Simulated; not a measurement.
# Metal on semiconductor: SiC/Zr, part 2 of 5

Wanted: barrier heights, local density of states and T(E) for SiC/Zr. The semiconductor is SiC zinc blende(111), undoped, with its far face capped by hydrogen, and the metal is Zr hcp(0001), with SiC wurtzite(0001) between them (whole bilayers). After relaxation the nearest pair at the metal is Zr–Si at 2.82 Å, at a slant. The common net has a side of 3.097 Å, which strains the semiconductor by +0.0 %, the layer between by +0.2 % and the metal by -4.1 %, against typed lattice constants near PBE's. The first steps treat the bulk crystals alone.

PBE DFT, plane waves, PAW files (the session's first sound run).

So far. Step 2 (Layer spacing of the electrode, 6 atoms, electrode SiC …): Little changed from the start: no atom moved by 0.005 Å and no cell edge by 0.1 %.

## 4. Relaxing the interfaces

System of this step: SiC/Zr. The cell holds 20 atoms: 7 C, 7 Si, 5 Zr and 1 H. Cell: a = 3.097 Å, b = 3.097 Å, c = 44.759 Å, α = 90.0°, β = 90.0°, γ = 120.0°. Vacuum lies along c.

The bonds at the contact set its dipole, and with it the barrier heights, so the interface is relaxed first in a short slab. The dipole correction removes the field between the unlike outer faces.

File input.yaml:

```yaml
crystal:
  lattice:
    - [3.097, 0.0, 0.0]
    - [-1.5485, 2.6820806755, 0.0]
    - [0.0, 0.0, 44.759405751]
  atoms:
    - { symbol: C, position: [0.0, 0.0, 0.1787333828] }
    - { symbol: Si, position: [0.33333333, 0.66666667, 0.1928581635] }
    - { symbol: C, position: [0.33333333, 0.66666667, 0.2352325057] }
    - { symbol: Si, position: [0.66666667, 0.33333333, 0.2493572864] }
    - { symbol: C, position: [0.66666667, 0.33333333, 0.2917316286] }
    - { symbol: Si, position: [0.0, 0.0, 0.3058564093] }
    - { symbol: C, position: [0.0, 0.0, 0.3487524211] }
    - { symbol: Si, position: [0.33333333, 0.66666667, 0.3626628182] }
    - { symbol: C, position: [0.33333333, 0.66666667, 0.4052987505] }
    - { symbol: Si, position: [0.0, 0.0, 0.4192091475] }
    - { symbol: C, position: [0.0, 0.0, 0.4618450798] }
    - { symbol: Si, position: [0.33333333, 0.66666667, 0.4757554768] }
    - { symbol: C, position: [0.33333333, 0.66666667, 0.5183914091] }
    - { symbol: Si, position: [0.0, 0.0, 0.5323018061] }
    - { symbol: Zr, position: [0.33333333, 0.66666667, 0.583595113] }
    - { symbol: Zr, position: [0.66666667, 0.33333333, 0.6430129891] }
    - { symbol: Zr, position: [0.33333333, 0.66666667, 0.7024308651] }
    - { symbol: Zr, position: [0.66666667, 0.33333333, 0.7618487412] }
    - { symbol: Zr, position: [0.33333333, 0.66666667, 0.8212666172] }
    - { symbol: H, position: [0.0, 0.0, 0.1541575426] }
kpoints:
  mp_grid: { grid: [8, 8, 1] }
scf:
  occupations: { method: fermi_dirac, width: 0.1 }
  max_iter: 150
hamiltonian:
  xc: pbe
efield:
  axis: 3
  dipole_correction: true
relax:
  f_tol: 0.04
  max_steps: 60
output:
  forces: true
```

Launch:

```
$ dft run input.yaml --threads 4 --pin off --max-ram 10240MiB --backend cpu --events-out ev --progress --plain --runs-dir out
```

Numbers of over 12 decimals in the logs are rounded to 6 here.

The log of the run:

```text
[...]
Crystal: 20 atoms, lattice volume = 371.790 Å³
Basis set: ecut = 420 eV, 7217 PW (Γ), exchange–correlation on 48×48×600 points (8 copies of the dense FFT grid, shifted against one another)
Bands: 79, of which v1, the nominal top of the filled ones, is band 59 counted from 1 (58 counted from 0)
Symmetry: 6 space group operations
[...]
k-points: 10 of 64 (time reversal used)
[...]
SCF iter   1: F=—  HF=-27144.328241 eV  |F-HF|=—  |Δ(HF+E_count)|=         —  Δρ=6.77e-3  dr2=9.07e0  ethr=1.77e-3  p=-0.115 e·Å  D=-5.62e-2 V/Å  ΔV_dip=2.52 eV  dr2_dipole=2.66e0  V_vac-E_F(+/−)=4.60/2.09 eV  ⟨swp⟩=14.0  Hψ=5181  notcnv=0  defer=6
efield: sawtooth ramp at fractional position 0.9377 (placed from the atoms, in the widest stretch of the axis that holds none; the zero of the levels goes with the place), width 0.1000; the density the first Hamiltonian is built on has a dipole p = -0.115 e·Å; the dipole correction subtracts the counter field D = -5.62e-2 V/Å, which shifts the + side's vacuum level by +2.52 eV against the − side's; the planar-averaged density in the ramp window peaks in size at 3.4e-4 e/Å³
[...]
SCF iter   2: F=—  HF=-27144.408839 eV  |F-HF|=—  |Δ(HF+E_count)|=   8.06e-2  Δρ=5.93e-3  dr2=1.88e0  ethr=1.77e-3  p=0.007 e·Å  D=3.23e-3 V/Å  ΔV_dip=-0.14 eV  dr2_dipole=6.29e-2  V_vac-E_F(+/−)=4.25/4.40 eV  ⟨swp⟩=5.4  Hψ=1537  notcnv=0  defer=20
[...]
SCF iter   8: F=-27144.225134 eV  HF=-27144.225148 eV  |F-HF|=1.39e-5  |Δ(HF+E_count)|=   3.04e-6  Δρ=2.35e-5  dr2=7.27e-6  ethr=3.42e-8  p=-0.081 e·Å  D=-3.93e-2 V/Å  ΔV_dip=1.76 eV  dr2_dipole=9.04e-6  V_vac-E_F(+/−)=4.26/2.50 eV  ⟨swp⟩=5.0  Hψ=2426  notcnv=0
WARN: efield: at this solve's end the planar-averaged density reaches 1.48e-4 e/Å³ inside the ramp window [0.9154, 0.0601] (bound 1e-5 e/Å³); the window's nearer edge stands 4.21 Å from this solve's nearest atom along the axis. Its work functions, free energy, forces, stress, dipole, levels and responses can be off, and this figure does not tell by how much. The cell may have no vacuum along `efield.axis`. A short vacuum, a low `basis.ecutwfc` or `basis.ecutrho_ratio` and negative occupations (`scf.occupations.method`) can put density there. See the manual's quickstart, § The vacuum guard
SCF 1 converged in 8 iterations: F = -27144.225134 eV  dr2 = 7.27e-6
[...]
relax step   1: F+E_penalty+E_count = -27144.22513387 eV  Δ(F+E_penalty+E_count) = +0.000e0 eV  max|allowed force component| = 7.643e-1 eV/Å  Δτ_max = 0.0000 Å  (8 SCF iters, dr2 threshold 4.00e-5 eV, accepted)
[...]
SCF iter   1: F=—  HF=-27144.441156 eV  |F-HF|=—  |Δ(HF+E_count)|=         —  Δρ=7.78e-3  dr2=4.61e0  ethr=3.10e-3  p=-0.081 e·Å  D=-3.93e-2 V/Å  ΔV_dip=1.76 eV  dr2_dipole=2.65e-2  V_vac-E_F(+/−)=4.26/2.50 eV  ⟨swp⟩=3.9  Hψ=1794  notcnv=0  defer=11
efield: sawtooth ramp at fractional position 0.9377 (handed on by an earlier solve), width 0.1000; the density the first Hamiltonian is built on has a dipole p = -0.081 e·Å; the dipole correction subtracts the counter field D = -3.93e-2 V/Å, which shifts the + side's vacuum level by +1.76 eV against the − side's; the planar-averaged density in the ramp window peaks in size at 1.1e-4 e/Å³
[...]
SCF iter   2: F=—  HF=-27144.375019 eV  |F-HF|=—  |Δ(HF+E_count)|=   6.61e-2  Δρ=5.59e-3  dr2=1.34e0  ethr=3.10e-3  p=-0.129 e·Å  D=-6.29e-2 V/Å  ΔV_dip=2.82 eV  dr2_dipole=2.91e-2  V_vac-E_F(+/−)=4.19/1.38 eV  ⟨swp⟩=3.8  Hψ=1170  notcnv=0  defer=26
[...]
SCF iter   7: F=-27144.278472 eV  HF=-27144.278483 eV  |F-HF|=1.09e-5  |Δ(HF+E_count)|=   6.41e-6  Δρ=5.14e-5  dr2=2.40e-5  ethr=3.12e-8  p=-0.087 e·Å  D=-4.25e-2 V/Å  ΔV_dip=1.90 eV  dr2_dipole=4.75e-7  V_vac-E_F(+/−)=4.26/2.36 eV  ⟨swp⟩=4.0  Hψ=3209  notcnv=0
[...]
SCF 2 converged in 7 iterations: F = -27144.278472 eV  dr2 = 2.40e-5
relax step   2: F+E_penalty+E_count = -27144.27847226 eV  Δ(F+E_penalty+E_count) = -5.334e-2 eV  max|allowed force component| = 3.104e-1 eV/Å  Δτ_max = 0.1329 Å  (7 SCF iters, dr2 threshold 3.65e-5 eV, accepted)
[...]
SCF iter   7: F=-27144.297631 eV  HF=-27144.297633 eV  |F-HF|=1.41e-6  |Δ(HF+E_count)|=   7.56e-7  Δρ=1.80e-5  dr2=3.01e-6  ethr=5.15e-9  p=-0.088 e·Å  D=-4.26e-2 V/Å  ΔV_dip=1.91 eV  dr2_dipole=3.21e-7  V_vac-E_F(+/−)=4.27/2.36 eV  ⟨swp⟩=5.0  Hψ=2644  notcnv=0
[...]
SCF 3 converged in 7 iterations: F = -27144.297631 eV  dr2 = 3.01e-6
relax step   3: F+E_penalty+E_count = -27144.29763114 eV  Δ(F+E_penalty+E_count) = -1.916e-2 eV  max|allowed force component| = 1.369e-1 eV/Å  Δτ_max = 0.0520 Å  (7 SCF iters, dr2 threshold 6.02e-6 eV, accepted)
[...]
relax step   4: F+E_penalty+E_count = -27144.29877488 eV  Δ(F+E_penalty+E_count) = -1.144e-3 eV  max|allowed force component| = 9.422e-3 eV/Å  Δτ_max = 0.0159 Å  (6 SCF iters, dr2 threshold 3.09e-6 eV, accepted)
[...]
SCF iter   5: F=-27144.298775 eV  HF=-27144.298775 eV  |F-HF|=1.90e-8  |Δ(HF+E_count)|=   2.16e-8  Δρ=1.38e-6  dr2=2.96e-8  ethr=8.55e-11  p=-0.086 e·Å  D=-4.19e-2 V/Å  ΔV_dip=1.87 eV  dr2_dipole=2.28e-9  V_vac-E_F(+/−)=4.27/2.40 eV  ⟨swp⟩=5.0  Hψ=2609  notcnv=0
[...]
SCF 5 converged in 5 iterations: F = -27144.298775 eV  dr2 = 2.96e-8
relax step   5: F+E_penalty+E_count = -27144.29877544 eV  Δ(F+E_penalty+E_count) = -5.574e-7 eV  max|allowed force component| = 9.621e-3 eV/Å  Δτ_max = 0.0000 Å  (5 SCF iters, accepted)
SCF converged after 5 iterations
Free energy (F): -27144.298775 eV
[...]
Internal energy: -27144.103225 eV  (E = F + TS)
E sigma→0 (E₀):  -27144.201000 eV
Entropy (-TS):   -0.195550 eV (-9.778 meV/atom)
Fermi energy:    7.769293 eV
Dipole field:    D = -0.041807 V/Å  (p = -0.085898 e·Å, saw-weighted, corrected)
Work function:   Φ+ = 4.2680 eV (in doubt: plateau slope 1.5e-2 eV/Å)   Φ− = 2.3989 eV
Levels:          The Fermi level and band energies are counted from a zero that moves with the ramp; work functions are not
Vacuum region:   at the solve's end the planar-averaged density reaches 1.27e-4 e/Å³ inside the ramp window [0.9154, 0.0601] (bound 1e-5 e/Å³)
[...]
--- Forces (eV/Å), atoms counted from 1 ---
  atom   1  C      0.00000000     0.00000000    -0.00511408
  atom   2  Si    -0.00000000    -0.00000000     0.00624923
  atom   3  C      0.00000000     0.00000000    -0.00831086
  atom   4  Si    -0.00000000    -0.00000000     0.00440230
  atom   5  C      0.00000000     0.00000000     0.00050783
  atom   6  Si    -0.00000000    -0.00000000    -0.00026180
  atom   7  C      0.00000000     0.00000000     0.00085981
  atom   8  Si    -0.00000000    -0.00000000     0.00204408
  atom   9  C     -0.00000000    -0.00000000    -0.00494610
  atom  10  Si     0.00000000     0.00000000     0.00878808
  atom  11  C      0.00000000     0.00000000    -0.00962589
  atom  12  Si    -0.00000000    -0.00000000     0.00585492
  atom  13  C     -0.00000000    -0.00000000     0.00728911
  atom  14  Si     0.00000000     0.00000000    -0.00749269
  atom  15  Zr     0.00000000     0.00000000     0.00008131
  atom  16  Zr    -0.00000000    -0.00000000    -0.00180656
  atom  17  Zr     0.00000000     0.00000000    -0.00451655
  atom  18  Zr    -0.00000000    -0.00000000     0.00079116
  atom  19  Zr     0.00000000     0.00000000     0.00129694
  atom  20  H      0.00000000    -0.00000000     0.00381197
  max |Σ_I F_I| component: 9.78e-5 eV/Å
--- Relaxed structure (5 steps of the walk, 5 accepted, 0 SCFs on fresh bases) ---
  F+E_penalty+E_count = -27144.29877544 eV   max|allowed force component| = 9.621e-3 eV/Å
  atoms:
    - { symbol: C, position: [-8.270892838601959e-17, 5.2273000728981456e-17, 0.179776] }
    - { symbol: Si, position: [0.333333, 0.666667, 0.193092] }
    - { symbol: C, position: [0.333333, 0.666667, 0.235450] }
    - { symbol: Si, position: [0.666667, 0.333333, 0.249579] }
    - { symbol: C, position: [0.666667, 0.333333, 0.291961] }
    - { symbol: Si, position: [-8.316650425836474e-17, 5.227300072898144e-17, 0.306044] }
    - { symbol: C, position: [-8.343446641794669e-17, 5.227300072898144e-17, 0.348439] }
    - { symbol: Si, position: [0.333333, 0.666667, 0.362616] }
    - { symbol: C, position: [0.333333, 0.666667, 0.405143] }
    - { symbol: Si, position: [-8.321872588844894e-17, 5.227300072898144e-17, 0.419299] }
    - { symbol: C, position: [-8.327223041615646e-17, 5.227300072898144e-17, 0.461835] }
    - { symbol: Si, position: [0.333333, 0.666667, 0.475963] }
    - { symbol: C, position: [0.333333, 0.666667, 0.518427] }
    - { symbol: Si, position: [-8.299115673640773e-17, 5.227300072898144e-17, 0.532817] }
    - { symbol: Zr, position: [0.333333, 0.666667, 0.581523] }
    - { symbol: Zr, position: [0.666667, 0.333333, 0.641579] }
    - { symbol: Zr, position: [0.333333, 0.666667, 0.702756] }
    - { symbol: Zr, position: [0.666667, 0.333333, 0.763124] }
    - { symbol: Zr, position: [0.333333, 0.666667, 0.819814] }
    - { symbol: H, position: [-8.278245647231982e-17, 5.2273000728981456e-17, 0.155063] }
```

The job ended after 26 s (4 threads of Arm Neoverse V2, shared host; peak memory 0.99 GiB).

Step by step:

```csv
step,energy less that of the first step (eV),largest force component (eV/Å)
1,0.0000,0.7643
2,-0.0533,0.3104
3,-0.0725,0.1369
4,-0.0736,0.0094
5,-0.0736,0.0096
```

Forces are held to the 6 operations that the run works with; a distortion that breaks them can't arise in this run.

The atoms that moved most (Å):

```csv
atom,dx,dy,dz,length
Zr15,0.000,0.000,-0.093,0.093
Zr19,0.000,0.000,-0.065,0.065
Zr16,0.000,0.000,-0.064,0.064
Zr18,0.000,0.000,0.057,0.057
C1,0.000,0.000,0.047,0.047
H20,0.000,0.000,0.041,0.041
Si14,0.000,0.000,0.023,0.023
Zr17,0.000,0.000,0.015,0.015
```

Numbers from this step:

```yaml
free_energy: -27144.2988 eV
fermi_energy: 7.769 eV
```

The largest force component on a free atom ends at 0.0096 eV/Å. At one or more of this run's solves the program warned of density in the dipole ramp over its bound, where dipole, forces and levels can be off.

(Continued in part 3 of 5.)

[Logs are printed without paths, hosts, clocks, repeated set-up lines and the standing remarks that a program may print on its own settings, such as how far it seeks lower states.]

[Hosts, paths, dates, database ids (printed as entryN), source tags and the programs' standing remarks are cut or masked in the printed files.]
